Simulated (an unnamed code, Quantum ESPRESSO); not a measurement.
# 2H-TaS2, 1 layer in an electric field, part 2 of 6

How does 2H-TaS2, 1 layer respond to a gate-like field without added charge?

Quantum ESPRESSO 7.5; plane-wave DFT, PBE, GBRV ultrasoft pseudopotentials; geometry and cross-check by the unnamed code with PAW datasets.

So far: The structure; Relaxation with the unnamed code.

## (3) SCF with pw.x: no field

The zero-field run is the reference. tefield and dipfield are on already, so that all runs share k-points and boundary.

Level of this step: plane-wave DFT, PBE, GBRV ultrasoft pseudopotentials (Quantum ESPRESSO 7.5).

f0.in

```
&control
  prefix = 'f0'
  outdir = './out'
  pseudo_dir = './pseudo'
  calculation = 'scf'
  tprnfor = .true.
  tefield = .true.
  dipfield = .true.
/
&system
  ibrav = 0
  nat = 3
  ntyp = 2
  ecutwfc = 40
  ecutrho = 200
  occupations = 'smearing'
  smearing = 'fd'
  degauss = 0.004
  edir = 3
  emaxpos = 0.97
  eopreg = 0.04
  eamp = 0.0
/
&electrons
  conv_thr = 1e-09
  mixing_beta = 0.4
  electron_maxstep = 120
  mixing_mode = 'plain'
/
ATOMIC_SPECIES
  S   32.0600  s_pbe_v1.4.uspp.F.UPF
  Ta  180.9479  ta_pbe_v1.uspp.F.UPF
CELL_PARAMETERS angstrom
  3.34080975271850 0.00000000000000 -0.00000000000000
  -1.67040487635925 2.89322611506503 0.00000000000000
  -0.00000000000000 0.00000000000000 20.48796024440000
ATOMIC_POSITIONS crystal
  S   0.333333333333 0.666666666667 0.423702288410
  Ta  -0.000000000000 -0.000000000000 0.499999997640
  S   0.333333333333 0.666666666667 0.576297713949
K_POINTS automatic
  12 12 1 0 0 0
```

On the command line:

```bash
OMP_NUM_THREADS=1 mpirun -n 4 pw.x -nk 4 -in f0.in > f0.out
```

The log of the run:

```text
Program PWSCF v.7.5 starts
[citation notice left out]

     Parallel version (MPI & OpenMP), running on       4 processor cores
     Number of MPI processes:                 4
     Threads/MPI process:                     1

     MPI processes distributed on     1 nodes
[...]
Current dimensions of program PWSCF are:
     Max number of different atomic species (ntypx) = 10
     Max number of k-points (npk) =  40000
     Max angular momentum in pseudopotentials (lmaxx) =  4
     Presently no symmetry can be used with electric field

     K-points division:     npool     =       4
     Subspace diagonalization in iterative solution of the eigenvalue problem:
     a serial algorithm will be used

     G-vector sticks info
     --------------------
     sticks:   dense  smooth     PW     G-vecs:    dense   smooth      PW
     Sum         559     439    151                63949    45617    8929

     Using Slab Decomposition

     bravais-lattice index     =            0
     lattice parameter (alat)  =       6.3132  a.u.
     unit-cell volume          =    1336.3784 (a.u.)^3
     number of atoms/cell      =            3
     number of atomic types    =            2
     number of electrons       =        25.00
     number of Kohn-Sham states=           17
     kinetic-energy cutoff     =      40.0000  Ry
     charge density cutoff     =     200.0000  Ry
     scf convergence threshold =      1.0E-09
     mixing beta               =       0.4000
     number of iterations used =            8  plain     mixing
     Exchange-correlation= SLA  PW   PBE  PBE
                           (   1   4   3   4   0   0   0)

     celldm(1)=   6.313215  celldm(2)=   0.000000  celldm(3)=   0.000000
     celldm(4)=   0.000000  celldm(5)=   0.000000  celldm(6)=   0.000000

     crystal axes: (cart. coord. in units of alat)
               a(1) = (   1.000000   0.000000  -0.000000 )
               a(2) = (  -0.500000   0.866025   0.000000 )
               a(3) = (  -0.000000   0.000000   6.132633 )

     reciprocal axes: (cart. coord. in units 2 pi/alat)
               b(1) = (  1.000000  0.577350  0.000000 )
               b(2) = ( -0.000000  1.154701 -0.000000 )
               b(3) = (  0.000000  0.000000  0.163062 )

     PseudoPot. # 1 for S  read from file:
     ./pseudo/s_pbe_v1.4.uspp.F.UPF
     Pseudo is Ultrasoft + core correction, Zval =  6.0
     Generated by new atomic code, or converted to UPF format
     Using radial grid of  907 points,  6 beta functions with:
                l(1) =   0
                l(2) =   0
                l(3) =   1
                l(4) =   1
                l(5) =   2
                l(6) =   2
     Q(r) pseudized with  8 coefficients,  rinner =    1.300   1.300   1.300
                                                       1.300   1.300

     PseudoPot. # 2 for Ta read from file:
     ./pseudo/ta_pbe_v1.uspp.F.UPF
     Pseudo is Ultrasoft + core correction, Zval = 13.0
     Generated by new atomic code, or converted to UPF format
     Using radial grid of  921 points,  7 beta functions with:
                l(1) =   0
                l(2) =   0
                l(3) =   1
                l(4) =   1
                l(5) =   2
                l(6) =   2
                l(7) =   3
     Q(r) pseudized with  6 coefficients,  rinner =    1.300   1.300   1.300
                                                       1.300   1.300   1.300
                                                       1.300

     atomic species   valence    mass     pseudopotential
     S                 6.00    32.06000     S ( 1.00)
     Ta               13.00   180.94790     Ta( 1.00)

     No symmetry found

   Cartesian axes

     site n.     atom                  positions (alat units)
         1        S      tau(   1) = (  -0.0000000   0.5773503   2.5984106  )
         2        Ta     tau(   2) = (   0.0000000   0.0000000   3.0663165  )
         3        S      tau(   3) = (  -0.0000000   0.5773503   3.5342224  )

     number of k points=    74  Fermi-Dirac smearing, width (Ry)=  0.0040
                       cart. coord. in units 2pi/alat
        k(    1) = (   0.0000000   0.0000000   0.0000000), wk =   0.0138889
        k(    2) = (   0.0000000   0.0962250   0.0000000), wk =   0.0277778
        k(    3) = (   0.0000000   0.1924501   0.0000000), wk =   0.0277778
        k(    4) = (   0.0000000   0.2886751   0.0000000), wk =   0.0277778
        k(    5) = (   0.0000000   0.3849002   0.0000000), wk =   0.0277778
        k(    6) = (   0.0000000   0.4811252   0.0000000), wk =   0.0277778
        k(    7) = (   0.0000000  -0.5773503   0.0000000), wk =   0.0138889
        k(    8) = (   0.0833333   0.0481125   0.0000000), wk =   0.0277778
        k(    9) = (   0.0833333   0.1443376   0.0000000), wk =   0.0277778
        k(   10) = (   0.0833333   0.2405626   0.0000000), wk =   0.0277778
[...]
k(   74) = (  -0.5000000  -0.8660254   0.0000000), wk =   0.0138889

     Dense  grid:    63949 G-vectors     FFT dimensions: (  30,  30, 180)

     Smooth grid:    45617 G-vectors     FFT dimensions: (  25,  25, 160)

     Initial potential from superposition of free atoms

     starting charge      24.9988, renormalised to      25.0000

     negative rho (up, down):  9.116E-02 0.000E+00

     Adding external electric field

     Computed dipole along edir(3) :
        Dipole               -0.0000 Ry au,         -0.0000 Debye
        Dipole field         -0.0000 Ry au,

        Potential amp.        0.0000 Ry
        Total length         37.1680 bohr

     Starting wfcs are   21 randomized atomic wfcs

     Self-consistent Calculation

     iteration #  1     ecut=    40.00 Ry     beta= 0.40
     Davidson diagonalization with overlap
     ethr =  1.00E-02,  avg # of iterations =  2.9

     Threshold (ethr) on eigenvalues was too large:
     Diagonalizing with lowered threshold

     Davidson diagonalization with overlap
     ethr =  5.49E-04,  avg # of iterations =  1.8

     negative rho (up, down):  9.242E-02 0.000E+00

     Adding external electric field

     Computed dipole along edir(3) :
        Dipole                0.0001 Ry au,          0.0002 Debye
        Dipole field          0.0000 Ry au,

        Potential amp.       -0.0001 Ry
        Total length         37.1680 bohr

     total energy              =    -190.28344267 Ry
     estimated scf accuracy    <       0.14391317 Ry

     iteration #  2     ecut=    40.00 Ry     beta= 0.40
[...]
negative rho (up, down):  9.329E-02 0.000E+00

[...]
Dipole               -0.0000 Ry au,         -0.0000 Debye
[...]
total energy              =    -190.29717137 Ry
     estimated scf accuracy    <       0.05660344 Ry

     iteration #  3     ecut=    40.00 Ry     beta= 0.40
[...]
negative rho (up, down):  9.428E-02 0.000E+00

[...]
Dipole                0.0001 Ry au,          0.0003 Debye
[...]
total energy              =    -190.30820888 Ry
     estimated scf accuracy    <       0.01175312 Ry

     iteration #  4     ecut=    40.00 Ry     beta= 0.40
[...]
negative rho (up, down):  9.527E-02 0.000E+00

[...]
Dipole               -0.0007 Ry au,         -0.0017 Debye
[...]
total energy              =    -190.30943228 Ry
     estimated scf accuracy    <       0.00109905 Ry

     iteration #  5     ecut=    40.00 Ry     beta= 0.40
[...]
negative rho (up, down):  9.543E-02 0.000E+00

[...]
Dipole                0.0029 Ry au,          0.0073 Debye
[...]
total energy              =    -190.30953921 Ry
     estimated scf accuracy    <       0.00014495 Ry

     iteration #  6     ecut=    40.00 Ry     beta= 0.40
[...]
negative rho (up, down):  9.544E-02 0.000E+00

[...]
Dipole               -0.0007 Ry au,         -0.0017 Debye
[...]
total energy              =    -190.30956654 Ry
     estimated scf accuracy    <       0.00004091 Ry

     iteration #  7     ecut=    40.00 Ry     beta= 0.40
[...]
negative rho (up, down):  9.547E-02 0.000E+00

[...]
Dipole               -0.0002 Ry au,         -0.0004 Debye
[...]
total energy              =    -190.30957168 Ry
     estimated scf accuracy    <       0.00000614 Ry

     iteration #  8     ecut=    40.00 Ry     beta= 0.40
[...]
negative rho (up, down):  9.548E-02 0.000E+00

[...]
Dipole                0.0001 Ry au,          0.0002 Debye
[...]
total energy              =    -190.30957236 Ry
     estimated scf accuracy    <       0.00000084 Ry

     iteration #  9     ecut=    40.00 Ry     beta= 0.40
[...]
negative rho (up, down):  9.548E-02 0.000E+00

[...]
Dipole               -0.0000 Ry au,         -0.0000 Debye
[...]
total energy              =    -190.30957273 Ry
     estimated scf accuracy    <       0.00000029 Ry

     iteration # 10     ecut=    40.00 Ry     beta= 0.40
[...]
negative rho (up, down):  9.548E-02 0.000E+00

[...]
Dipole               -0.0000 Ry au,         -0.0000 Debye
[...]
total energy              =    -190.30957277 Ry
     estimated scf accuracy    <          9.5E-09 Ry

     iteration # 11     ecut=    40.00 Ry     beta= 0.40
[...]
negative rho (up, down):  9.548E-02 0.000E+00

[...]
Dipole                0.0000 Ry au,          0.0000 Debye
[...]
total energy              =    -190.30957278 Ry
     estimated scf accuracy    <       0.00000001 Ry

     iteration # 12     ecut=    40.00 Ry     beta= 0.40
[...]
negative rho (up, down):  9.548E-02 0.000E+00

[...]
Dipole               -0.0001 Ry au,         -0.0001 Debye
[...]
End of self-consistent calculation

          k = 0.0000 0.0000 0.0000 (  5705 PWs)   bands (ev):

   -69.4530 -35.9262 -35.8145 -35.8145 -15.3634 -13.8148  -6.9045  -3.8014
    -3.8014  -2.8919  -2.6827  -2.6827  -0.3314   1.8658   1.8658   1.9623
     1.9623

          k = 0.0000 0.0962 0.0000 (  5725 PWs)   bands (ev):

   -69.4521 -35.9224 -35.8346 -35.8191 -15.2675 -13.7860  -6.7869  -4.0981
    -3.7155  -3.3083  -2.8380  -2.4659  -0.4334   1.7996   1.8133   1.8996
     2.0728

          k = 0.0000 0.1925 0.0000 (  5745 PWs)   bands (ev):

   -69.4497 -35.9124 -35.8887 -35.8316 -14.9966 -13.7047  -6.4670  -4.7754
    -3.9135  -3.4825  -3.2046  -2.4462  -0.7965   1.6314   1.7777   1.8901
     2.5667

          k = 0.0000 0.2887 0.0000 (  5713 PWs)   bands (ev):

   -69.4464 -35.9611 -35.8983 -35.8487 -14.6007 -13.5867  -6.1349  -5.4209
    -4.5592  -3.6162  -3.1736  -2.6078  -1.3340   1.7283   1.7316   2.2405
     3.1117

          k = 0.0000 0.3849 0.0000 (  5715 PWs)   bands (ev):

   -69.4432 -36.0328 -35.8845 -35.8656 -14.1651 -13.4594  -6.4494  -5.3657
    -5.1486  -3.9626  -2.8881  -2.7750  -1.7073   1.8525   2.0136   2.6750
     3.5363

          k = 0.0000 0.4811 0.0000 (  5713 PWs)   bands (ev):

   -69.4408 -36.0847 -35.8781 -35.8742 -13.8114 -13.3591  -6.8968  -5.5644
    -5.1854  -4.1875  -2.8732  -2.7038  -1.7168   2.0874   2.3586   2.9636
     3.7805

[...]
the Fermi energy is    -1.3599 ev

!    total energy              =    -190.30957278 Ry
     estimated scf accuracy    <          8.6E-10 Ry
     smearing contrib. (-TS)   =      -0.00168200 Ry
     internal energy E=F+TS    =    -190.30789078 Ry

     The total energy is F=E-TS. E is the sum of the following terms:
     one-electron contribution =    -957.54349774 Ry
     hartree contribution      =     478.18450019 Ry
     xc contribution           =     -59.14214258 Ry
     ewald contribution        =     348.19324935 Ry
     electric field correction =       0.00000000 Ry

     convergence has been achieved in  12 iterations

     negative rho (up, down):  9.548E-02 0.000E+00

     Forces acting on atoms (cartesian axes, Ry/au):

     atom    1 type  1   force =     0.00000002    0.00000001    0.00000017
     atom    2 type  2   force =     0.00000001   -0.00000001    0.00000452
     atom    3 type  1   force =    -0.00000003   -0.00000000   -0.00000469

     Total force =     0.000007     Total SCF correction =     0.000104
     SCF correction compared to forces is large: reduce conv_thr to get better values

[...]
=------------------------------------------------------------------------------=
   JOB DONE.
=------------------------------------------------------------------------------=
```

Hardware: 4 MPI ranks of Intel Xeon Platinum 8259CL at 2.50GHz (Skylake/Cascade Lake), shared host.

Read from the output:

- free energy: -2589.2936 eV
- energy at zero smearing: -2589.2822 eV
- Fermi energy: -1.360 eV
- dipole along the normal: -2.08e-5 e·Å

The run needed 12 iterations to bring the estimated error under 1e-09 Ry.

## (4) Electrostatic potential

The vacuum level is read from the electrostatic potential (plot_num = 11), averaged over planes.

f0.pot.in

```
&inputpp
  prefix = 'f0'
  outdir = './out'
  filplot = 'f0.pot.dat'
  plot_num = 11
/
```

On the command line:

```bash
OMP_NUM_THREADS=1 mpirun -n 4 pp.x -in f0.pot.in > f0.pot.out
```

Hardware: 4 MPI ranks.

Numbers from this step:

- work function of the upper face: 5.924 eV
- slope of the potential above: 2.33e-5 eV/Å
- upper vacuum line continued to the top atoms, over the Fermi level: 5.924 eV
- work function of the lower face: 5.923 eV
- slope of the potential below: -1.95e-5 eV/Å
- lower vacuum line continued to the bottom atoms, over the Fermi level: 5.923 eV

The vacuum is flat to 0.1 meV/Å, so its level is well defined. Inside the slab the curve depends on the local part of the pseudopotentials; only the vacuum level has a meaning of its own.

(Continued in part 3 of 6.)

[Logs are printed without paths, hosts, clocks, repeated set-up lines and the standing remarks that a program may print on its own settings, such as how far it seeks lower states.]

[Hosts, paths, dates, database ids (printed as entryN), source tags and the programs' standing remarks are cut or masked in the printed files.]

[Maps of the electrostatic potential energy from the unnamed code leave out the sawtooth potential of an applied field or a dipole correction, so their vacuum need not be flat; planar profiles and work functions include it.]
